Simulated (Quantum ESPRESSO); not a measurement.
# Carriers in Zn4Se3S (ordered alloy, x = 0.75, cubic ordering, run in its primitive cell, cell built by hand), part 5 of 7

How do electrons and holes move in Zn4Se3S (ordered alloy, x = 0.75, cubic ordering, run in its primitive cell, cell built by hand)? Find the band edges, their curvature and the transport coefficients against doping.

Quantum ESPRESSO 7.5; DFT PBEsol, scalar-relativistic, plane waves, GBRV ultrasoft pseudopotentials.

So far, gap on the ground-state mesh (eV): step 2 (a first look on a coarse mesh) 1.35; step 3 (relaxing cell and atoms, occupations fixed, SCF threshold …) 1.40. The relaxed cell has a = 5.558 Å (conventional setting).

The structure was built from a prototype and need not be the compound's stable phase.

### 6. Bands along a path

Eigenvalues along a path through the zone show the dispersion between the points of the mesh.

A path through the symmetry points, for the eye.

File bands.in:

```
 &control
  verbosity = 'high'
    calculation='bands',
    prefix='x',
    outdir='./tmp',
    pseudo_dir='./pseudo',
 /
 &system
  nbnd = 66
    ibrav=0,
    nat=8,
    ntyp=3,
    ecutwfc=45.0,
    ecutrho=270.0,
    occupations='fixed',
 /
 &electrons
  diago_full_acc = .true.
  diago_thr_init = 1.0d-9
    conv_thr=1.0d-12,
    mixing_beta=0.7,
    electron_maxstep=100,
 /
ATOMIC_SPECIES
 Se     78.9710  Se.upf
 S      32.0600  S.upf
 Zn     65.3800  Zn.upf
CELL_PARAMETERS angstrom
     5.558267475    0.000000000    0.000000000
     0.000000000    5.558267475    0.000000000
     0.000000000    0.000000000    5.558267475
ATOMIC_POSITIONS crystal
 Se     0.000000000   0.000000000   0.500000000
 Se     0.000000000   0.500000000   0.000000000
 Se     0.500000000   0.000000000   0.000000000
 S      0.500000000   0.500000000   0.500000000
 Zn     0.256778523   0.256778523   0.743221477
 Zn     0.256778523   0.743221477   0.256778523
 Zn     0.743221477   0.256778523   0.256778523
 Zn     0.743221477   0.743221477   0.743221477
K_POINTS crystal
 50
   0.000000000  0.000000000  0.000000000 1
   0.000000000  0.062500000  0.000000000 1
   0.000000000  0.125000000  0.000000000 1
   0.000000000  0.187500000  0.000000000 1
   0.000000000  0.250000000  0.000000000 1
   0.000000000  0.312500000  0.000000000 1
   0.000000000  0.375000000  0.000000000 1
   0.000000000  0.437500000  0.000000000 1
      [... 42 more points cut here ...]
```

Command:

```bash
$ OMP_NUM_THREADS=1 mpirun -n 4 pw.x -nk 4 -in bands.in > bands.out
```

Log:

```text
[banner, memory and clock lines left out]
Program PWSCF v.7.5

     Atomic positions and unit cell read from directory:
     ./tmp/x.save/

     Message from routine setup:
     using ibrav=0 with symmetry is DISCOURAGED, use correct ibrav instead

     G-vector sticks info

     bravais-lattice index     =            0
     lattice parameter (alat)  =      10.5036  a.u.
     unit-cell volume          =    1158.8172 (a.u.)^3
     number of atoms/cell      =            8
     number of atomic types    =            3
     number of electrons       =       104.00
     number of Kohn-Sham states=           66
     kinetic-energy cutoff     =      45.0000  Ry
     charge density cutoff     =     270.0000  Ry
     Exchange-correlation= SLA  PW   PSX  PSC
                           (   1   4  10   8   0   0   0)

     celldm(1)=  10.503603  celldm(2)=   0.000000  celldm(3)=   0.000000
     celldm(4)=   0.000000  celldm(5)=   0.000000  celldm(6)=   0.000000

     crystal axes: (cart. coord. in units of alat)
               a(1) = (   1.000000   0.000000   0.000000 )
               a(2) = (   0.000000   1.000000   0.000000 )
               a(3) = (   0.000000   0.000000   1.000000 )

     reciprocal axes: (cart. coord. in units 2 pi/alat)
               b(1) = (  1.000000  0.000000  0.000000 )
               b(2) = (  0.000000  1.000000  0.000000 )
               b(3) = (  0.000000  0.000000  1.000000 )

     PseudoPot. # 1 for Se read from file:
     ./pseudo/Se.upf
     Pseudo is Ultrasoft + core correction, Zval =  6.0
     Using radial grid of  877 points,  6 beta functions with:
                l(1) =   0
                l(2) =   0
                l(3) =   1
                l(4) =   1
                l(5) =   2
                l(6) =   2
     Q(r) pseudized with  8 coefficients,  rinner =    1.300   1.300   1.300
                                                       1.300   1.300

     PseudoPot. # 2 for S  read from file:
     ./pseudo/S.upf
     Pseudo is Ultrasoft + core correction, Zval =  6.0
     Using radial grid of  907 points,  6 beta functions with:
                l(1) =   0
                l(2) =   0
                l(3) =   1
                l(4) =   1
                l(5) =   2
                l(6) =   2
     Q(r) pseudized with  8 coefficients,  rinner =    1.300   1.300   1.300
                                                       1.300   1.300

     PseudoPot. # 3 for Zn read from file:
     ./pseudo/Zn.upf
     Pseudo is Ultrasoft, Zval = 20.0
     Using radial grid of  943 points,  6 beta functions with:
                l(1) =   0
                l(2) =   0
                l(3) =   1
                l(4) =   1
                l(5) =   2
                l(6) =   2
     Q(r) pseudized with  8 coefficients,  rinner =    1.100   1.100   1.100
                                                       1.100   1.100

     atomic species   valence    mass     pseudopotential
     Se                6.00    78.97100     Se( 1.00)
     S                 6.00    32.06000     S ( 1.00)
     Zn               20.00    65.38000     Zn( 1.00)

     24 Sym. Ops. (no inversion) found

   Cartesian axes

     site n.     atom                  positions (alat units)
         1        Se     tau(   1) = (   0.0000000   0.0000000   0.5000000  )
         2        Se     tau(   2) = (   0.0000000   0.5000000   0.0000000  )
         3        Se     tau(   3) = (   0.5000000   0.0000000   0.0000000  )
         4        S      tau(   4) = (   0.5000000   0.5000000   0.5000000  )
         5        Zn     tau(   5) = (   0.2567785   0.2567785   0.7432215  )
         6        Zn     tau(   6) = (   0.2567785   0.7432215   0.2567785  )
         7        Zn     tau(   7) = (   0.7432215   0.2567785   0.2567785  )
         8        Zn     tau(   8) = (   0.7432215   0.7432215   0.7432215  )

   Crystallographic axes

     site n.     atom                  positions (cryst. coord.)
         1        Se     tau(   1) = (  0.0000000  0.0000000  0.5000000  )
         2        Se     tau(   2) = (  0.0000000  0.5000000  0.0000000  )
         3        Se     tau(   3) = (  0.5000000  0.0000000  0.0000000  )
         4        S      tau(   4) = (  0.5000000  0.5000000  0.5000000  )
         5        Zn     tau(   5) = (  0.2567785  0.2567785  0.7432215  )
         6        Zn     tau(   6) = (  0.2567785  0.7432215  0.2567785  )
         7        Zn     tau(   7) = (  0.7432215  0.2567785  0.2567785  )
         8        Zn     tau(   8) = (  0.7432215  0.7432215  0.7432215  )

     number of k points=    50
                       cart. coord. in units 2pi/alat
        k(    1) = (   0.0000000   0.0000000   0.0000000), wk =   0.0400000
        k(    2) = (   0.0000000   0.0625000   0.0000000), wk =   0.0400000
        k(    3) = (   0.0000000   0.1250000   0.0000000), wk =   0.0400000
        k(    4) = (   0.0000000   0.1875000   0.0000000), wk =   0.0400000
        k(    5) = (   0.0000000   0.2500000   0.0000000), wk =   0.0400000
        k(    6) = (   0.0000000   0.3125000   0.0000000), wk =   0.0400000
        [...]

                       cryst. coord.
        k(    1) = (   0.0000000   0.0000000   0.0000000), wk =   0.0400000
        k(    2) = (   0.0000000   0.0625000   0.0000000), wk =   0.0400000
        k(    3) = (   0.0000000   0.1250000   0.0000000), wk =   0.0400000
        k(    4) = (   0.0000000   0.1875000   0.0000000), wk =   0.0400000
        k(    5) = (   0.0000000   0.2500000   0.0000000), wk =   0.0400000
        k(    6) = (   0.0000000   0.3125000   0.0000000), wk =   0.0400000
        [...]

     Dense  grid:    86791 G-vectors     FFT dimensions: (  60,  60,  60)

     Smooth grid:    47257 G-vectors     FFT dimensions: (  45,  45,  45)

     Dynamical RAM for                 wfc:       5.95 MB

     Dynamical RAM for     wfc (w. buffer):       5.95 MB

     Dynamical RAM for           str. fact:       3.97 MB

     Dynamical RAM for           local pot:       0.00 MB

     Dynamical RAM for          nlocal pot:      12.98 MB

     Dynamical RAM for                qrad:       3.96 MB

     Dynamical RAM for          rho,v,vnew:       8.92 MB

     Dynamical RAM for           G-vectors:       5.33 MB

     Dynamical RAM for          h,s,v(r/c):       0.80 MB

     Dynamical RAM for          <psi|beta>:       0.15 MB

     Dynamical RAM for                 psi:      11.90 MB

     Dynamical RAM for                hpsi:      11.90 MB

     Dynamical RAM for                spsi:      11.90 MB

     Dynamical RAM for      wfcinit/wfcrot:      12.00 MB

     Dynamical RAM for           addusdens:      63.90 MB

     The potential is recalculated from file :
     ./tmp/x.save/charge-density

     Starting wfcs are   68 randomized atomic wfcs

     Band Structure Calculation
     Davidson diagonalization with overlap

     Computing kpt #:     1  of    13 on this pool

     Computing kpt #:     2  of    13 on this pool

     Computing kpt #:     3  of    13 on this pool

     Computing kpt #:     4  of    13 on this pool

     Computing kpt #:     5  of    13 on this pool

     Computing kpt #:     6  of    13 on this pool

     Computing kpt #:     7  of    13 on this pool

     Computing kpt #:     8  of    13 on this pool

     Computing kpt #:     9  of    13 on this pool

     Computing kpt #:    10  of    13 on this pool

     Computing kpt #:    11  of    13 on this pool

     Computing kpt #:    12  of    13 on this pool

     Computing kpt #:    13  of    13 on this pool

     ethr =  1.00E-09,  avg # of iterations = 50.5

     End of band structure calculation

          k = 0.0000 0.0000 0.0000 (  5887 PWs)   bands (ev):

  -118.2480-118.2480-118.2480-118.2480 -72.5803 -72.5803 -72.5801 -72.5801
   -72.5801 -72.5800 -72.5800 -72.5800 -72.5685 -72.5684 -72.5684 -72.5684
    -6.7644  -5.6266  -5.5703  -5.5703   0.0090   0.0090   0.0090   0.0635
     0.0635   0.0635   0.3261   0.3261   0.3261   0.3423   0.3423   0.3423
     0.4658   0.4658   0.5248   0.5248   0.5248   0.6454   0.6454   0.6874
     1.7958   1.7958   1.7958   4.2150   4.2150   4.2150   4.4562   4.4562
     4.4562   6.6719   6.6719   6.6719   8.0714   9.4100   9.4100   9.7893
    10.1530  10.1530  10.1530  12.5233  12.5233  12.5233  16.8890  17.1534
    17.1534  17.1534

          k = 0.0000 0.0625 0.0000 (  5919 PWs)   bands (ev):

  -118.2480-118.2480-118.2480-118.2480 -72.5803 -72.5803 -72.5802 -72.5802
   -72.5802 -72.5800 -72.5800 -72.5800 -72.5686 -72.5684 -72.5684 -72.5684
    -6.7549  -5.6316  -5.5787  -5.5700   0.0082   0.0127   0.0127   0.0624
     0.0665   0.0665   0.3231   0.3243   0.3243   0.3399   0.3413   0.3413
     0.4648   0.4663   0.5235   0.5235   0.5242   0.6330   0.6520   0.6876
     1.7969   1.7969   1.8457   4.1948   4.2102   4.2102   4.4301   4.4541
     4.4541   6.5217   6.6403   6.6403   8.2290   9.4416   9.4775   9.8351
    10.1747  10.2124  10.2124  12.4607  12.5699  12.5699  16.9730  17.0385
    17.0457  17.0457

          k = 0.0000 0.1250 0.0000 (  5879 PWs)   bands (ev):

  -118.2480-118.2480-118.2480-118.2480 -72.5803 -72.5803 -72.5801 -72.5801
   -72.5801 -72.5800 -72.5800 -72.5800 -72.5685 -72.5684 -72.5684 -72.5684
    -6.7267  -5.6563  -5.5937  -5.5694   0.0056   0.0231   0.0231   0.0590
[...]
16.7574  17.2001

          k = 0.0000 0.1875 0.0000 (  5903 PWs)   bands (ev):

  -118.2480-118.2480-118.2480-118.2480 -72.5803 -72.5803 -72.5802 -72.5801
[...]
10.3742  10.6571  10.6571  12.0432  12.9234  12.9234  16.1840  16.3504
    16.3504  16.7305

     [... levels at further points cut ...]
          k = 0.5000 0.5000 0.0000 (  5912 PWs)   bands (ev):

  -118.2480-118.2480-118.2480-118.2480 -72.5802 -72.5802 -72.5802 -72.5802
   -72.5801 -72.5801 -72.5800 -72.5800 -72.5685 -72.5685 -72.5684 -72.5684
    -5.9474  -5.8992  -5.8992  -5.8973   0.1089   0.1364   0.1364   0.1549
     0.1549   0.1718   0.1818   0.2209   0.2899   0.2899   0.3190   0.3265
     0.4488   0.4491   0.4545   0.4545   0.5122   0.5122   0.5227   0.5356
     2.3675   2.3675   2.4132   2.5212   3.7868   3.9926   3.9926   4.1634
     5.5122   5.5122   5.8053   5.9508  10.8014  10.8040  11.0566  11.0566
    12.8277  12.8277  12.9143  13.0127  13.5878  13.5878  13.6407  13.6413
    13.9371  14.0773

     XML data file, pseudopotentials, collected wavefunctions
```

The job ended after 2.3 min (4 MPI ranks of Arm Neoverse V1, shared host; peak memory 0.13 GiB; 9.1 min of CPU time).

The electronic bands at the labelled points (eV, zero at the Fermi or highest occupied level of the dense run; v1 is the highest filled band, c1 the lowest empty one):

| point | v4 | v3 | v2 | v1 | c1 | c2 | c3 | c4 |
| --- | --- | --- | --- | --- | --- | --- | --- | --- |
| Γ | -2.22 | 0.00 | 0.00 | 0.00 | 1.40 | 2.74 | 2.74 | 3.12 |
| halfway | -2.05 | -1.29 | -0.44 | -0.44 | 2.77 | 3.11 | 3.71 | 3.72 |
| X | -1.50 | -1.50 | -1.16 | -1.16 | 3.85 | 3.88 | 3.99 | 4.18 |
| halfway | -1.84 | -1.69 | -1.07 | -0.86 | 4.13 | 4.32 | 4.65 | 4.76 |
| M | -1.16 | -1.16 | -0.87 | -0.72 | 4.13 | 4.13 | 4.38 | 4.38 |
| halfway | -1.95 | -1.89 | -0.93 | -0.21 | 3.14 | 3.55 | 3.98 | 4.20 |
| Γ | -2.22 | 0.00 | 0.00 | 0.00 | 1.40 | 2.74 | 2.74 | 3.12 |
| halfway | -1.78 | -1.58 | -0.48 | -0.48 | 2.83 | 3.72 | 3.72 | 3.83 |
| R | -0.80 | -0.80 | -0.68 | -0.68 | 2.45 | 2.69 | 2.69 | 2.69 |
| halfway | -1.29 | -1.24 | -1.12 | -0.96 | 3.43 | 3.58 | 4.28 | 4.40 |
| X | -1.50 | -1.50 | -1.16 | -1.16 | 3.85 | 3.88 | 3.99 | 4.18 |
| jump to R | -0.80 | -0.80 | -0.68 | -0.68 | 2.45 | 2.69 | 2.69 | 2.69 |
| halfway | -1.11 | -1.11 | -0.83 | -0.70 | 3.26 | 3.53 | 3.56 | 3.56 |
| M | -1.16 | -1.16 | -0.87 | -0.72 | 4.13 | 4.13 | 4.38 | 4.38 |

On this path the gap is direct, 1.40 eV, with the valence top at Γ and the conduction bottom at Γ.

[end of part 5 of 7]

[Launcher and loader lines and one remark on files are left out of these logs.]

[Logs are printed without paths, hosts, clocks, repeated set-up lines and the standing remarks that a program may print on its own settings, such as how far it seeks lower states.]

[Hosts, paths, dates, database ids (printed as entryN), source tags and the programs' standing remarks are cut or masked in the printed files.]
